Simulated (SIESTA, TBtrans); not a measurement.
# Green-function transport: 5 atomic layers of Ge(001), Ge-terminated, between Pt(100) leads (relaxed at zero bias, lead layers held), part 3 of 3

Aim: how much does the transmission of 5 atomic layers of Ge(001), Ge-terminated, between Pt(100) leads (relaxed at zero bias, lead layers held) hang on the level of theory, and what does each level cost? The current runs along the third cell vector; the first and last atoms are layers of the leads.

SIESTA 5.4.2 and TBtrans 5.4.2; PBE, numerical atomic orbitals (DZP), PseudoDojo norm-conserving files converted to PSML; other levels are named step by step (the session's first sound run).

So far, transmission at the Fermi level: step 5 (T(E) at 0 V, case PBE, DZP, periodic) 0.544. Also open channels of the lead: step 5 4.12.

## (6) The junction at zero bias, case basis SZP

This step: PBE, numerical atomic orbitals (SZP), PseudoDojo norm-conserving files converted to PSML; periodic run of the junction (SIESTA 5.4.2).

Changed here: basis SZP. A smaller basis is cheaper as a rule and a larger one more complete; the conductance shows what that is worth. The electrode was run again at this level first.

DEV.fdf reads:

```
SystemLabel DEV
NumberOfAtoms 31
NumberOfSpecies 2
%block ChemicalSpeciesLabel
  1 78 Pt
  2 32 Ge
%endblock ChemicalSpeciesLabel
LatticeConstant 1.0 Ang
%block LatticeVectors
  3.970000 0.000000 0.000000
  0.000000 3.970000 0.000000
  0.000000 0.000000 33.192035
%endblock LatticeVectors
AtomicCoordinatesFormat Ang
%block AtomicCoordinatesAndAtomicSpecies
  0.000000 0.000000 0.992500 1
  1.985000 1.985000 0.992500 1
  1.985000 0.000000 2.977500 1
  0.000000 1.985000 2.977500 1
  0.000000 0.000000 4.962500 1
  1.985000 1.985000 4.962500 1
  1.985000 0.000000 6.947500 1
  0.000000 1.985000 6.947500 1
  0.000000 0.000000 8.896893 1
  1.985000 1.985000 8.883061 1
  1.985000 0.000000 10.836361 1
  0.000000 1.985000 10.932402 1
  0.000000 -0.000000 12.463194 2
  1.985000 0.000000 14.123707 2
  1.985000 1.985000 15.604927 2
  -0.000000 1.985000 17.086578 2
  -0.000000 0.000000 18.749866 2
  1.985000 -0.000000 20.285598 1
  -0.000000 1.985000 20.384406 1
  -0.000000 0.000000 22.331207 1
  1.985000 1.985000 22.343436 1
  1.985000 0.000000 24.305020 1
  0.000000 1.985000 24.285480 1
  0.000000 0.000000 26.244535 1
  1.985000 1.985000 26.244535 1
  1.985000 0.000000 28.229535 1
  0.000000 1.985000 28.229535 1
  0.000000 0.000000 30.214535 1
  1.985000 1.985000 30.214535 1
  1.985000 0.000000 32.199535 1
  0.000000 1.985000 32.199535 1
%endblock AtomicCoordinatesAndAtomicSpecies
XC.Functional GGA
XC.Authors PBE
PAO.BasisSize SZP
PAO.EnergyShift 0.01 Ry
PAO.SplitNorm 0.15
Mesh.Cutoff 300 Ry
ElectronicTemperature 300 K
Spin non-polarized
MaxSCFIterations 200
SCF.MustConverge true
SCF.DM.Tolerance 0.0001
SCF.H.Tolerance 0.001 eV
SCF.Mixer.Method Pulay
SCF.Mixer.Weight 0.05
SCF.Mixer.History 10
WriteMullikenPop 1
%block kgrid.MonkhorstPack
  8 0 0 0.0
  0 8 0 0.0
  0 0 2 0.0
%endblock kgrid.MonkhorstPack
%block TS.Elecs
  Left
  Right
%endblock TS.Elecs
%block TS.Elec.Left
  HS ELEC.TSHS
  DM-init bulk
  chemical-potential Left
  semi-inf-direction -A3
  electrode-position 1
  bulk true
  Eta 0.0001 eV
  Out-of-core true
  tbt.Out-of-core false
%endblock TS.Elec.Left
%block TS.Elec.Right
  HS ELEC.TSHS
  DM-init bulk
  chemical-potential Right
  semi-inf-direction +A3
  electrode-position end -1
  bulk true
  Eta 0.0001 eV
  Out-of-core true
  tbt.Out-of-core false
%endblock TS.Elec.Right
%block TS.ChemPots
  Left
  Right
%endblock TS.ChemPots
%block TS.ChemPot.Left
  mu V/2
  contour.eq
    begin
      C-Left
      T-Left
    end
%endblock TS.ChemPot.Left
%block TS.Contour.C-Left
  part circle
  from -120.0 eV + V/2 to -10 kT + V/2
  points 40
  method g-legendre
%endblock TS.Contour.C-Left
%block TS.Contour.T-Left
  part tail
  from prev to inf
  points 10
  method g-fermi
%endblock TS.Contour.T-Left
%block TS.ChemPot.Right
  mu -V/2
  contour.eq
    begin
      C-Right
      T-Right
    end
%endblock TS.ChemPot.Right
%block TS.Contour.C-Right
  part circle
  from -120.0 eV - V/2 to -10 kT - V/2
  points 40
  method g-legendre
%endblock TS.Contour.C-Right
%block TS.Contour.T-Right
  part tail
  from prev to inf
  points 10
  method g-fermi
%endblock TS.Contour.T-Right
TS.Elecs.Neglect.Principal true
TS.Contours.Eq.Pole 2.5 eV
%block TS.Contours.nEq
  neq
%endblock TS.Contours.nEq
%block TS.Contour.nEq.neq
  part line
  from -|V|/2 - 5 kT to |V|/2 + 5 kT
  delta 0.02 eV
  method mid-rule
%endblock TS.Contour.nEq.neq
Diag.ParallelOverK true
SaveElectrostaticPotential true
DM.UseSaveDM true
SolutionMethod diagon
TS.HS.Save true
```

Launch:

```
$ OMP_NUM_THREADS=1 mpirun -n 4 siesta DEV.fdf > szp.scf0.out
```

What it wrote:

```text
[...]
initatomlists: Number of atoms, orbitals, and projectors:     31   408   922
siesta: k-grid: Number of k-points = 77
Attempting to read DM from file... Failed...
InitMesh: MESH = 48 x 48 x 360 = 829440
[...]
iscf     Eharris(eV)        E_KS(eV)     FreeEng(eV)     dDmax    Ef(eV) dHmax(eV)
[...]
scf:   32  -104506.062618  -104506.062622  -104506.171997  0.000023 -2.561132  0.001927
   scf:   33  -104506.062621  -104506.062621  -104506.171997  0.000028 -2.561125  0.001340
   scf:   34  -104506.062621  -104506.062621  -104506.171997  0.000023 -2.561093  0.001354
   scf:   35  -104506.062622  -104506.062621  -104506.171997  0.000017 -2.561081  0.000344
[...]
SCF Convergence by DM+H criterion
max |DM_out - DM_in|         :     0.0000170471
max |H_out - H_in|      (eV) :     0.0003444395
SCF cycle converged after 35 iterations
siesta:         Total = -104506.062621
siesta:         Fermi =      -2.561081
Job completed
```

It took 7 min on 4 MPI ranks of Arm Neoverse N1, shared host; peak memory 1.2 GiB.

This step gave:

```yaml
free_energy: -104506.1720 eV
fermi_energy: -2.561 eV
orbitals: 408
lead_step: -0.02793 eV
```

Counted from each run's Fermi level, the end layer's on-site energies lie 0.028 eV from those of the bulk electrode, a small step on average. The largest force on an atom between the electrode layers is 0.32 eV/Å.

## (7) Transmission at zero bias, case basis SZP

This step: PBE, numerical atomic orbitals (SZP), PseudoDojo norm-conserving files converted to PSML; Hamiltonian of the periodic cell between leads' self-energies (TBtrans 5.4.2).

TBT.fdf reads:

```
TS.Voltage 0 eV
TBT.HS DEV.TSHS
%block TBT.k
  14 0 0 0.0
  0 14 0 0.0
  0 0 1 0.0
%endblock TBT.k
%block TBT.Contour.line
  from -1.02 eV to 1.02 eV
  delta 0.04 eV
  method mid-rule
%endblock TBT.Contour.line
TBT.T.Bulk true
TBT.DOS.Gf true
TBT.T.Eig 0
TBT.Elecs.Eta 0.0001 eV
%include DEV.fdf
```

Launch:

```
$ OMP_NUM_THREADS=1 mpirun -n 4 tbtrans TBT.fdf > szp.tbt0.out
```

What it wrote:

```text
[set-up: chosen lines alone; mixer, timer, moment and ruler lines and repeats of a warning are left out throughout]
                           *  WELCOME TO TBtrans  *
reinit: Reading from file TBT.fdf
reinit: System Label: DEV
tbt: Number of transport k-points = 100
tbt: Electronic temperature (reference)             =  300.0000 K
tbt: No applied bias
tbt:           >> Electrodes <<
tbt: >> Left
tbt:   Chemical shift                               =    0.000000 eV
tbt:   Electronic temperature                       =  300.000000 K
[...]
tbt:   Electronic temperature                       =  300.000000 K
tbt:   Electrode self-energy imaginary Eta          =  0.1000E-03 eV
ts:              >> TBtrans contour <<
 Left principal cell is perfect!
 Right principal cell is perfect!
Region (15): [A]-device
  [ 9 -- 23 ]
  [ 1 -- 8 ]
  [ 9 -- 14 ]
  [ 24 -- 31 ]
  [ 17 -- 23 ]
Region (3): [TRI] device region
tbt: [memory] sum of electrode and sparse: 8.001 MB
tbt: Estimated file size of DEV.TBT.nc: 8.005 MB
[...]
Currents (ensure entire Fermi function window):
Left -> Right, V [V] / I [A]:  0.00000     V /  0.00000     A
Left -> Right, V [V] / P [W]:  0.00000     V /  0.00000     W
```

Wall time 4.5 min (4 MPI ranks); peak memory 0.2 GiB.

This step gave:

```yaml
transmission_at_the_fermi_level: 0.5306
open_channels_of_the_lead: 4.175
conductance: 0.5441 G₀
conductance_per_area: 2.67e14 S/m²
```

One spin. Transmission against energy, zero at the Fermi level:

```
energy (eV)  transmission
     -1.000         0.667
     -0.920         0.648
     -0.880         0.623
     -0.800         0.570
     -0.720         0.602
     -0.640         0.585
     -0.600         0.605
     -0.520         0.641
     -0.440         0.590
     -0.360         0.631
     -0.320         0.645
     -0.280         0.645
     -0.240         0.622
     -0.160         0.607
     -0.120         0.582
     -0.040         0.559
      0.000         0.531
      0.040         0.547
      0.120         0.501
      0.160         0.496
      0.240         0.514
      0.320         0.481
      0.360         0.416
      0.440         0.459
      0.480         0.499
      0.520         0.493
      0.600         0.438
      0.640         0.471
      0.720         0.477
      0.800         0.507
      0.880         0.512
      0.920         0.524
      1.000         0.559
```

The conductance is 0.544 G0, 2.2 % under that of the case PBE, DZP, periodic. Per area that is a resistance of 0.00374 Ω µm², or 3.24 fΩ m² once the contact resistance of the lead's 4.110 channels (thermal mean) is taken off.

## (8) Levels compared

This step: transmission of one junction over levels of basis, functional and code, with cost (SIESTA post-processed).

The levels are set side by side. They share one geometry, unless a row names other leads, so they differ by the settings that each row names.

Times from shared hosts. Ladder, by row:

```
             level  program  T at E_F, sum over listed spins  conductance (G0)  r.m.s. of T(E) from the first row  core-minutes, all zero-bias steps
PBE, DZP, periodic  TBtrans                           0.5442            0.5561                                  0                              121.6
         basis SZP  TBtrans                           0.5306            0.5441                            0.01559                              47.55
```

1e-10 stands for smaller values and for energies where a level's lead has no channel. The transmission by energy, zero at the Fermi level:

```
energy (eV)  PBE, DZP, periodic  basis SZP
     -1.000               0.649      0.667
     -0.960               0.658      0.661
     -0.920               0.650      0.648
     -0.880               0.619      0.623
     -0.800               0.587      0.570
     -0.720               0.618      0.602
     -0.640               0.583      0.585
     -0.600               0.608      0.605
     -0.520               0.637      0.641
     -0.440               0.598      0.590
     -0.360               0.648      0.631
     -0.320               0.656      0.645
     -0.280               0.656      0.645
     -0.240               0.626      0.622
     -0.160               0.618      0.607
     -0.120               0.593      0.582
     -0.040               0.564      0.559
      0.000               0.544      0.531
      0.040               0.560      0.547
      0.120               0.530      0.501
      0.160               0.508      0.496
      0.240               0.511      0.514
      0.320               0.496      0.481
      0.360               0.424      0.416
      0.440               0.478      0.459
      0.480               0.514      0.499
      0.520               0.476      0.493
      0.600               0.492      0.438
      0.640               0.494      0.471
      0.720               0.503      0.477
      0.800               0.518      0.507
      0.880               0.527      0.512
      0.920               0.541      0.524
      1.000               0.563      0.559
```

## (9) Results

| Property | Result |
| --- | --- |
| conductance, PBE, DZP, periodic | 0.556 G₀ |
| conductance, basis SZP | 0.544 G₀ |
| largest force component left on a free atom in the relaxation shown, at its settings | 0.0605 eV/Å |

In words: The conductance is 0.556 G0 by PBE, DZP, periodic and spans 0.544 (basis SZP) to 0.556 G0 (PBE, DZP, periodic) over the 2 levels of the ladder counted here; side tests aren't counted. So the choice hardly matters here. In the case PBE, DZP, periodic the junction passes 14 % of what the lead's channels allow. Among rungs that give a conductance the cost spans 48 to 122 core-minutes on shared hosts, where costs within about 30 % count as alike and the number of cycles enters too; among the ladder's rungs the cheapest within 10 % of the conductance by PBE, DZP, periodic is basis SZP, a match at the Fermi level that need not hold over the whole curve. The transverse mesh and the energy step were not refined, so the conductance is not shown to be converged. The barrier is strained to the lead's lattice, with one termination and registry; semilocal functionals give it too small a gap. Spin-orbit coupling is left out. Of the session's 8 records, 1 is not shown: repeated electrode runs and relaxations, cycles of the same form as earlier ones, some side tests of settings, or summaries that rest on unsound runs.

[Logs are printed without paths, hosts, clocks, repeated set-up lines and the standing remarks that a program may print on its own settings, such as how far it seeks lower states.]

[Hosts, paths, dates, database ids (printed as entryN), source tags and the programs' standing remarks are cut or masked in the printed files.]

[The hand estimate by Mott's formula is printed only where it lies within 25 % of the full integral.]
